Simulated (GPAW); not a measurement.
# Si K ELNES/XANES of diamond-type (Si)₁₋ₓ(Ge)ₓ at x = 0.875 from DFT, part 2 of 3

Aim: the Si K edge in diamond-type (Si)₁₋ₓ(Ge)ₓ at x = 0.875, one member of a composition series.

GPAW 26.7.0; X-ray absorption from dipole matrix elements to empty bands, plane-wave PAW PBE.

So far. Step 3 (The field without a hole): The mesh shows a gap of only 0.21 eV, so the system is treated as a metal and the core electron is put at the Fermi level (neutral cell).

### Step 5. Spectrum with XCH, Si atom 5

The holes are 8.0 Å apart. In GPAW the data set carries the hole's charge, so charge=0 means a charged cell and charge=-1 a neutral one. The excited electron is kept in the cell, where it fills the lowest empty states and screens the hole. After the field has converged, empty bands are computed with the density fixed and the dipole matrix elements are summed.

The absorber has 1 Si at 2.37 Å and 3 Ge at 2.42 Å (tetrahedral).

Input file xas.py:

```python
import numpy as np
from ase import Atoms
from ase.parallel import parprint, paropen
from gpaw import GPAW, PW, FermiDirac, Mixer, MixerDif, setup_paths
from gpaw.test import gen
setup_paths.insert(0, '.')
gen('Si', name='fch1s', xcname='PBE', corehole=(1, 0, 1), write_xml=True)
from gpaw.mpi import world
world.barrier()

atoms = Atoms('Ge4SiGe8SiGe2',
    cell=[[0, 5.629625, 5.629625],
     [5.629625, 0, 5.629625],
     [5.629625, 5.629625, 0]],
    scaled_positions=[[0.9994759, 0.0007193, 0.9998553],
     [0.1226629, 0.1305673, 0.1234632],
     [0.0004462, 0.0007609, 0.5000313],
     [0.1258079, 0.1259631, 0.6246404],
     [0.9977933, 0.5023652, 0.0018773],
     [0.1263391, 0.6240966, 0.123526],
     [0.9994908, 0.5010587, 0.5001343],
     [0.1228807, 0.6242034, 0.6300863],
     [0.5009025, 0.9944032, 0.0019614],
     [0.6245793, 0.1238354, 0.1254719],
     [0.5010378, 0.0017488, 0.5005546],
     [0.6254803, 0.1275788, 0.6253969],
     [0.5046768, 0.5003528, 0.0001825],
     [0.6330843, 0.6227098, 0.1212784],
     [0.5011118, 0.5040938, 0.4929771],
     [0.6245064, 0.6266373, 0.6236335]],
    pbc=True)
atoms.calc = calc = GPAW(legacy_gpaw=True, mode=PW(400, force_complex_dtype=True), xc='PBE', setups={4: 'fch1s'},
    kpts={'size': (3, 3, 3), 'gamma': True}, occupations=FermiDirac(0.1),
    charge=-1, mixer=Mixer(0.1, 5, 50), maxiter=150,
    convergence={'density': 0.0001, 'eigenstates': 1e-6}, txt='scf.txt')
energy = atoms.get_potential_energy() + calc.get_reference_energy()
ef = calc.get_fermi_level()
out = dict(energy=energy, fermi=ef, forces=atoms.get_forces().tolist())
parprint(f'all-electron energy {energy:.4f} eV, Fermi level {ef:.4f} eV')
ev = np.array([[calc.get_eigenvalues(k, s) for k in range(len(calc.get_ibz_k_points()))] for s in range(calc.get_number_of_spins())])
out['homo'], out['lumo'], out['counts'] = ev[ev < ef].max(), ev[ev > ef].min(), sorted(set((ev < ef).sum((0, 2)).tolist()))
out['filled'] = (ev[:, 0] < ef).sum(1).tolist()

from ase.units import Ha
from gpaw.xas import dipole_matrix_elements
nb = int(calc.get_number_of_electrons() / 2) + 183
top, nb = nb, nb + 8 + nb // 12
nscf = calc.fixed_density(kpts={'size': (4, 4, 4), 'gamma': True}, nbands=nb,
    convergence={'bands': top, 'eigenstates': 5e-3}, maxiter=60, txt='nscf.txt')
cell = atoms.cell.array
ops = [cell.T @ U.T @ np.linalg.inv(cell.T) for U in nscf.wfs.kd.symmetry.op_scc]
E = np.arange(-6, 30, 0.1)
fwhm = np.interp(E, [4, 25], [0.9, 3.5])
Y, X, zero, highest = 0, 0, 1e9, 1e9
for spin in range(nscf.get_number_of_spins()):
    wfs = nscf.wfs
    mine = wfs.bd.get_slice()  # this rank's bands
    A = dipole_matrix_elements(wfs.setups[4])
    eps = np.zeros((wfs.kd.nibzkpts, nb))
    d = np.zeros((3, A.shape[1], wfs.kd.nibzkpts, nb), complex)
    for kpt in wfs.kpt_u:
        if kpt.s == spin and 4 in kpt.P_ani:
            eps[kpt.k, mine] = kpt.eps_n * Ha
            d[:, :, kpt.k, mine] = (kpt.weight * wfs.nspins / 2) ** 0.5 * np.inner(A, kpt.P_ani[4])
    world.sum(eps)
    world.sum(d)
    T = np.einsum('amkn,bmkn->abkn', d, d.conj()).real
    T = sum(np.einsum('ai,ijkn,bj->abkn', R, T, R) for R in ops) / len(ops)
    empty = eps > ef
    zero, highest = min(zero, eps[empty].min()), min(highest, eps[:, top - 1].min())
    lines = [(eps, T, empty)] if spin == 0 else lines + [(eps, T, empty)]
for eps, T, empty in lines:
    f = np.einsum('aakn->akn', T).reshape(3, -1)
    x = eps.ravel() - zero
    w = np.interp(x, E, fwhm) / 2.35482
    g = np.exp(-0.5 * ((E[:, None] - x) / w) ** 2) / (w * (2 * np.pi) ** 0.5)
    Y = Y + (f * empty.ravel()) @ g.T
    X = X + (f * ~empty.ravel()) @ g.T
out.update(E=E.round(2).tolist(), xas=Y.tolist(), xes=X.tolist(), zero=zero, valid=highest - zero, nk=len(eps), nb=nb)
for i in range(0, len(E), 10):
    parprint(f'{E[i]:7.2f}', *(f'{v:10.3e}' for v in Y[:, i]))
import json
with paropen('out.json', 'w') as f:
    json.dump(out, f)
```

Run with:

```sh
$ OMP_NUM_THREADS=1 mpirun -n 4 gpaw python xas.py
```

Numbers of over 12 decimals in the logs are rounded to 6 here.

What it wrote:

```text
Input parameters:
  charge: -1
  convergence: {density: 0.0001,
                eigenstates: 1e-06}
  kpts: {gamma: True,
         size: (3, 3, 3)}
  maxiter: 150
  mixer: {backend: pulay,
          beta: 0.1,
          method: separate,
          nmaxold: 5,
          weight: 50}
  mode: {ecut: 400.0,
         force_complex_dtype: True,
         name: pw}
  occupations: {fixmagmom: False,
                name: fermi-dirac,
                width: 0.1}
  setups: {4: fch1s}
  xc: PBE

Initialize ...

[... PAW data sets ...]

Reference energy: -813278.210890  # eV

Spin-paired calculation

[... convergence settings ...]
Symmetries present (total): 1
  [... symmetry matrices ...]

27 k-points: 3 x 3 x 3 Monkhorst-Pack grid
14 k-points in the irreducible part of the Brillouin zone
       k-points in crystal coordinates                weights
   0:     0.00000000    0.00000000    0.00000000          1/27
   1:     0.00000000    0.00000000    0.33333333          2/27
   2:     0.00000000    0.33333333   -0.33333333          2/27
   3:     0.00000000    0.33333333    0.00000000          2/27
   4:     0.00000000    0.33333333    0.33333333          2/27
   5:     0.33333333   -0.33333333   -0.33333333          2/27
   6:     0.33333333   -0.33333333    0.00000000          2/27
   7:     0.33333333   -0.33333333    0.33333333          2/27
   8:     0.33333333    0.00000000   -0.33333333          2/27
   9:     0.33333333    0.00000000    0.00000000          2/27
          ...
  13:     0.33333333    0.33333333    0.33333333          2/27

Wave functions: Plane wave expansion
  Cutoff energy: 400.000 eV
  Number of coefficients (min, max): 6423, 6481
  Pulay-stress correction: 0.000000 eV/Ang^3 (de/decut=0.000000)
  Using FFTW library
  Wavefunction extrapolation:
    Improved wavefunction reuse through dual PAW basis

Occupation numbers: Fermi-Dirac:
  width: 0.1000  # eV

Eigensolver
   Davidson(niter=2)

Densities:
  Coarse grid: 40*40*40 grid
  Fine grid: 80*80*80 grid
  Total Charge: 0.000000

Density mixing:
  Method: separate
  Backend: pulay
  Linear mixing parameter: 0.1
  old densities: 5
  Width of damping distribution: 1.1
  Damping of long wavelength oscillations: 50

[... Hamiltonian set-up ...]
Number of atoms: 16
Number of atomic orbitals: 64
Number of bands in calculation: 43
Number of valence electrons: 65
Bands to converge: occupied

... initialized

Initializing position-dependent things.

Density initialized from atomic densities
Creating initial wave functions:
  43 bands from LCAO basis set

                      Ge
              Si        Ge
                         Ge
                   Ge
                Si
                    Ge
                  Ge
         Ge Ge         Ge
              Ge
              Ge

                Ge

       Ge   Ge

Atomic positions and initial magnetic moments

Positions:
   0 Ge     5.632860   11.255485    5.630724    ( 0.0000,  0.0000,  0.0000)
   1 Ge     1.430096    1.385598    1.425591    ( 0.0000,  0.0000,  0.0000)
   2 Ge     2.819272    2.817501    0.006796    ( 0.0000,  0.0000,  0.0000)
   3 Ge     4.225616    4.224743    1.417376    ( 0.0000,  0.0000,  0.0000)
   4 Si     2.838696    5.627771    8.445330    ( 0.0000,  0.0000,  0.0000)
   5 Ge     4.208835    1.406647    4.224672    ( 0.0000,  0.0000,  0.0000)
   6 Ge     5.636341    8.442327    8.447531    ( 0.0000,  0.0000,  0.0000)
[...]
13 Si     4.188375    4.246779    7.069650    ( 0.0000,  0.0000,  0.0000)
  14 Ge     5.613135    5.596348    5.658931    ( 0.0000,  0.0000,  0.0000)
  15 Ge     7.038556    7.026560    7.043470    ( 0.0000,  0.0000,  0.0000)

Unit cell:
           periodic     x           y           z      points  spacing
  1. axis:    yes    0.000000    5.629625    5.629625    40     0.1625
  2. axis:    yes    5.629625    0.000000    5.629625    40     0.1625
  3. axis:    yes    5.629625    5.629625    0.000000    40     0.1625

  Lengths:   7.961492   7.961492   7.961492
  Angles:   60.000000  60.000000  60.000000

Effective grid spacing dv^(1/3) = 0.1773

iter:   1   -87.858227
iter:   2   -84.629333   -1.67  -0.81
iter:   3   -83.149473   -1.66  -0.88
iter:   4   -83.125245   -2.00  -1.01
iter:   5   -82.991386   -2.48  -1.23
iter:   6   -82.994876   -3.65  -2.06
iter:   7   -82.988220c  -3.61  -2.09
iter:   8   -82.991120c  -3.71  -2.50
iter:   9   -82.987009c  -3.84  -2.48
iter:  10   -82.986568c  -4.95  -2.82
iter:  11   -82.986661c  -5.89  -3.26
iter:  12   -82.986619c  -6.49c -3.39
iter:  13   -82.986673c  -6.48c -3.50
iter:  14   -82.986622c  -6.58c -3.68
iter:  15   -82.986631c  -7.87c -3.96
iter:  16   -82.986636c  -8.41c -4.03c

Converged after 16 iterations.

Dipole moment: (-25.810986, -26.551243, -24.352324) |e|*Ang

Energy contributions relative to reference atoms: (reference = -813278.210890)

Kinetic:       +215.247994
Potential:     -195.518215
External:        +0.000000
XC:            -102.427126
Entropy (-ST):   -0.079203
Local:           -0.249688
SIC:             +0.000000
--------------------------
Free energy:    -83.026238
Extrapolated:   -82.986636

Showing only first 2 kpts
 Kpt  Band  Eigenvalues  Occupancy
  0    30      5.83018    1.97305
  0    31      5.83201    1.97256
  0    32      5.86998    1.96014
  0    33      6.04640    1.78777

  1    30      5.36859    1.99973
  1    31      5.37953    1.99970
  1    32      6.01818    1.83567
[...]
Fermi level: 6.25951

No gap
No difference between direct/indirect transitions

Forces in eV/Ang:
  0 Ge    0.00179   -0.20489   -0.00123
  1 Ge   -0.10130    0.10483   -0.11701
  2 Ge    0.21933   -0.00985   -0.00465
  3 Ge   -0.00803    0.01234    0.00167
  4 Si    0.19764   -0.23424   -0.23040
  5 Ge    0.12203    0.08794    0.09119
  6 Ge    0.00127   -0.01316   -0.21088
[...]
13 Si   -0.04215    0.05451    0.04913
 14 Ge   -0.05515    0.20051    0.05570
 15 Ge    0.00874    0.00483    0.02179
Scalar-relativistic atomic PBE calculation for Si (Silicon, Z=14)
Core hole in 1s state (1s occupation: 1.0)
450 radial gridpoints.
|------------------------------------------------|
|------------------------------------------------|
[... the atom generator's iteration count ...]

Energy contributions:
-------------------------
Kinetic:     +221.745190
XC:           -16.785200
Potential:   -426.372331
-------------------------
Total:       -221.412342

state      eigenvalue         ekin         rmax
-----------------------------------------------
1s^1.0 :   -71.206846    96.114624        0.072
2s^2.0 :    -6.491723    14.943914        0.433
2p^6.0 :    -4.995075    14.633345        0.356
3s^2.0 :    -0.832019     2.235437        1.584
3p^2.0 :    -0.528006     1.735896        1.752
-----------------------------------------------
(units: Bohr and Hartree)

Generating PAW setup
Kinetic energy of the core from tauc = 214.240136
Cutoffs:
rc(s)=2.000
rc(p)=2.000
rc(d)=2.000
rc(vbar)=1.800
rc(comp)=2.000
rc(nct)=2.000

Kinetic energy of the core states: 213.802523
Charge: 1.0
Core electrons: 9.0
Valence electrons: 4.0
Pseudo-core charge: 0.074419
Shape function alpha=2.500
Pseudo-electron charge 4.463919
state    eigenvalue         norm
--------------------------------
3s(2) :    -0.832019     1.189601
*s    :     0.167981
3p(2) :    -0.528006     1.005149
*p    :     0.471994
*d    :     0.000000
--------------------------------

Diagonalizing with gridspacing h=0.050

state   all-electron     PAW
-------------------------------
3s:      -0.832019    -0.832268
3p:      -0.528006    -0.528057
*d:                   -0.145245
*f:                   -0.019937
-------------------------------
all-electron energy -813361.1975 eV, Fermi level 6.2595 eV
[...]
27.00  4.126e-06  4.123e-06  4.122e-06
  28.00  3.701e-06  3.693e-06  3.693e-06
  29.00  3.218e-06  3.199e-06  3.200e-06
```

It took 6.6 min on 4 MPI ranks of Arm Neoverse V2, shared host; peak memory 0.7 GiB; 26 min of CPU time.

The Si K spectrum, Si atom 5, excited-electron core hole (neutral cell) (energy from the lowest empty level; intensity scaled to a mean of 1 over the first 20 eV):

| E (eV) | isotropic | ε ∥ x | ε ∥ y |
| --- | --- | --- | --- |
| -2.0 | 0.00 | 0.00 | 0.00 |
| -1.0 | 0.00 | 0.00 | 0.00 |
| 0.0 | 0.71 | 0.72 | 0.71 |
| 1.0 | 1.50 | 1.52 | 1.50 |
| 2.0 | 1.04 | 1.05 | 1.04 |
| 3.0 | 2.05 | 2.04 | 2.05 |
| 4.0 | 1.47 | 1.46 | 1.47 |
| 5.0 | 0.80 | 0.80 | 0.80 |
| 6.0 | 1.32 | 1.31 | 1.33 |
| 7.0 | 0.86 | 0.87 | 0.86 |
| 8.0 | 0.97 | 0.97 | 0.97 |
| 9.0 | 1.15 | 1.15 | 1.15 |
| 10.0 | 1.00 | 1.00 | 1.00 |
| 11.0 | 0.95 | 0.95 | 0.95 |
| 12.0 | 0.93 | 0.93 | 0.94 |
| 13.0 | 0.78 | 0.78 | 0.78 |
| 14.0 | 0.56 | 0.56 | 0.56 |
| 15.0 | 0.54 | 0.54 | 0.54 |
| 16.0 | 0.69 | 0.68 | 0.69 |
| 17.0 | 0.81 | 0.81 | 0.81 |
| 18.0 | 0.80 | 0.80 | 0.81 |
| 19.0 | 0.79 | 0.79 | 0.79 |
| 20.0 | 0.81 | 0.81 | 0.81 |
| 21.0 | 0.77 | 0.77 | 0.77 |
| 22.0 | 0.73 | 0.73 | 0.73 |
| 23.0 | 0.76 | 0.76 | 0.76 |
| 24.0 | 0.84 | 0.84 | 0.84 |
| 25.0 | 0.88 | 0.89 | 0.88 |
| 26.0 | 0.86 | 0.86 | 0.86 |

Main maxima below 24 eV (height): 0.7 eV (1.53), 3.2 eV (2.14), 6.2 eV (1.36), 8.8 eV (1.16) and 17.4 eV (0.82). A K edge sees empty p states on the absorber.

The total-energy difference is 1851.74 eV. One term is added: -14.97 eV, since the hole is spin-paired here and a spin-polarised one costs that much less in the free atom (computed apart). The photon energy is then 1836.77 eV. The tabulated edge of the element is 1839 eV. The functional leaves an error of a few eV in such absolute values.

### Step 6. Cell without a hole, the energy reference

The absorbing element, whose data set is made anew, changes for the next run, so it gets a reference energy of its own.

Input file scf.py:

```python
import numpy as np
from ase import Atoms
from ase.parallel import parprint, paropen
from gpaw import GPAW, PW, FermiDirac, Mixer, MixerDif, setup_paths
from gpaw.test import gen
setup_paths.insert(0, '.')
gen('Ge', name='nch1s', xcname='PBE', corehole=(1, 0, 0), write_xml=True)
from gpaw.mpi import world
world.barrier()

atoms = Atoms('Ge4SiGe8SiGe2',
    cell=[[0, 5.629625, 5.629625],
     [5.629625, 0, 5.629625],
     [5.629625, 5.629625, 0]],
    scaled_positions=[[0.9994759, 0.0007193, 0.9998553],
     [0.1226629, 0.1305673, 0.1234632],
     [0.0004462, 0.0007609, 0.5000313],
     [0.1258079, 0.1259631, 0.6246404],
     [0.9977933, 0.5023652, 0.0018773],
     [0.1263391, 0.6240966, 0.123526],
     [0.9994908, 0.5010587, 0.5001343],
     [0.1228807, 0.6242034, 0.6300863],
     [0.5009025, 0.9944032, 0.0019614],
     [0.6245793, 0.1238354, 0.1254719],
     [0.5010378, 0.0017488, 0.5005546],
     [0.6254803, 0.1275788, 0.6253969],
     [0.5046768, 0.5003528, 0.0001825],
     [0.6330843, 0.6227098, 0.1212784],
     [0.5011118, 0.5040938, 0.4929771],
     [0.6245064, 0.6266373, 0.6236335]],
    pbc=True)
atoms.calc = calc = GPAW(legacy_gpaw=True, mode=PW(400, force_complex_dtype=True), xc='PBE', setups={0: 'nch1s'},
    kpts={'size': (3, 3, 3), 'gamma': True}, occupations=FermiDirac(0.1),
    charge=0, mixer=Mixer(0.1, 5, 50), maxiter=150,
    convergence={'density': 0.0001, 'eigenstates': 1e-6}, txt='scf.txt')
energy = atoms.get_potential_energy() + calc.get_reference_energy()
ef = calc.get_fermi_level()
out = dict(energy=energy, fermi=ef, forces=atoms.get_forces().tolist())
parprint(f'all-electron energy {energy:.4f} eV, Fermi level {ef:.4f} eV')
ev = np.array([[calc.get_eigenvalues(k, s) for k in range(len(calc.get_ibz_k_points()))] for s in range(calc.get_number_of_spins())])
out['homo'], out['lumo'], out['counts'] = ev[ev < ef].max(), ev[ev > ef].min(), sorted(set((ev < ef).sum((0, 2)).tolist()))
out['filled'] = (ev[:, 0] < ef).sum(1).tolist()
import json
with paropen('out.json', 'w') as f:
    json.dump(out, f)
```

Run with:

```sh
$ OMP_NUM_THREADS=1 mpirun -n 4 gpaw python scf.py
```

What it wrote:

```text
Input parameters:
  convergence: {density: 0.0001,
                eigenstates: 1e-06}
  kpts: {gamma: True,
         size: (3, 3, 3)}
  maxiter: 150
  mixer: {backend: pulay,
          beta: 0.1,
          method: separate,
          nmaxold: 5,
          weight: 50}
  mode: {ecut: 400.0,
         force_complex_dtype: True,
         name: pw}
  occupations: {fixmagmom: False,
                name: fermi-dirac,
[...]
4s(2) :    -0.430924     1.107261
*s    :     0.569076
4p(2) :    -0.143178     1.010051
*p    :     0.856822
*d    :     0.000000
--------------------------------

Diagonalizing with gridspacing h=0.050

state   all-electron     PAW
-------------------------------
4s:      -0.430924    -0.431199
4p:      -0.143178    -0.143361
*d:                    0.031896
*f:                    0.067241
-------------------------------
all-electron energy -815212.9394 eV, Fermi level 6.0268 eV
[key lines of the parts left out:]
Converged after 15 iterations.
Dipole moment: (-25.518145, -26.083239, -24.186444) |e|*Ang
Free energy:    -73.336612
Fermi level: 6.02677
```

It took 39 s on 4 MPI ranks; peak memory 0.32 GiB; 2.6 min of CPU time.

Reference energy: -815212.939 eV with the cores included.

(Continued in part 3 of 3.)

[Banner, clock and machine lines of the logs are left out without a mark of their own.]

[Logs are printed without paths, hosts, clocks, repeated set-up lines and the standing remarks that a program may print on its own settings, such as how far it seeks lower states.]

[Hosts, paths, dates, database ids (printed as entryN), source tags and the programs' standing remarks are cut or masked in the printed files.]

[Lists of maxima count a maximum above −3 eV only where it reaches 4 % of the highest in the window and stands out from its surroundings by 2 % of it (1.5 % where it reaches 55 %); shoulders and weaker maxima are passed over, and of the rest the first, up to two pre-edge ones and the few strongest are named.]
